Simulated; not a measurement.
# Calculated records

**Simulated STM of Au(110)-(3x1)-Tl surface alloy**

The cell holds 15 atoms: 14 Au and 1 Tl. Cell: a = 4.080 Å, b = 8.655 Å, c = 23.214 Å, α = 90.0°, β = 90.0°, γ = 90.0°. Vacuum lies along c.

| Item | Value |
| --- | --- |
| method | plane-wave DFT, PBEsol, built-in PAW; Tersoff-Hamann images (and 3 further levels or steps) |
| program | unnamed code |
| settings of one run | cutoff 420 eV, 14×8×1 k-mesh, Fermi-Dirac occupations, smearing width 0.05 eV, surface Au(110)-(3x1)-Tl surface alloy, biases (-0.05, -0.4, -1.2, 0.05, 0.4, 1.2) V, heights (3, 4.5) Å, PAW set soft 2 |
| cost | 6 runs, 23 min in all on 4 threads of Arm Neoverse V1, shared host (the runs of this entry) |
| notes | The program’s warnings: xc potential rough in thin density. Windows of 0.1 eV or less hold few states of the mesh, so their images are sensitive to sampling. The in-plane cell was held at the value typed in, not relaxed. Spin-orbit coupling is left out, which matters for the bands of elements this heavy. |
| work function | 4.47 eV |
| filled states, sample bias -0.05 V, setpoint the mean density at 3 Å | corrugation 1.4 Å, highest over Tl |
| filled states, sample bias -0.05 V, setpoint the mean density at 4.5 Å | corrugation 1.0 Å, highest over Tl |
| filled states, sample bias -0.4 V, setpoint the mean density at 3 Å | corrugation 1.4 Å, highest over Tl |
| filled states, sample bias -0.4 V, setpoint the mean density at 4.5 Å | corrugation 1.1 Å, highest over Tl |
| filled states, sample bias -1.2 V, setpoint the mean density at 3 Å | corrugation 0.81 Å, highest over Tl |
| filled states, sample bias -1.2 V, setpoint the mean density at 4.5 Å | corrugation 0.55 Å, highest over Tl |
| empty states, sample bias +0.05 V, setpoint the mean density at 3 Å | corrugation 1.5 Å, highest over Tl |
| empty states, sample bias +0.05 V, setpoint the mean density at 4.5 Å | corrugation 1.5 Å, highest over Tl |
| empty states, sample bias +0.4 V, setpoint the mean density at 3 Å | corrugation 1.3 Å, highest over Tl |
| empty states, sample bias +0.4 V, setpoint the mean density at 4.5 Å | corrugation 0.90 Å, highest over Tl |
| empty states, sample bias +1.2 V, setpoint the mean density at 3 Å | corrugation 1.1 Å, highest over Tl |
| empty states, sample bias +1.2 V, setpoint the mean density at 4.5 Å | corrugation 0.66 Å, highest over Tl |

The bright spots lie over Tl in the filled states and over Tl in the empty states, with corrugations from 0.55 to 1.5 Å. Between 3 and 5 Å the density falls as exp(−2κz) with κ from 1.07 to 1.34 Å⁻¹, so the current drops by a factor of 8.6 to 14 per ångström.

[Hosts, paths, dates, database ids (printed as entryN), source tags and the programs' standing remarks are cut or masked in the printed files.]
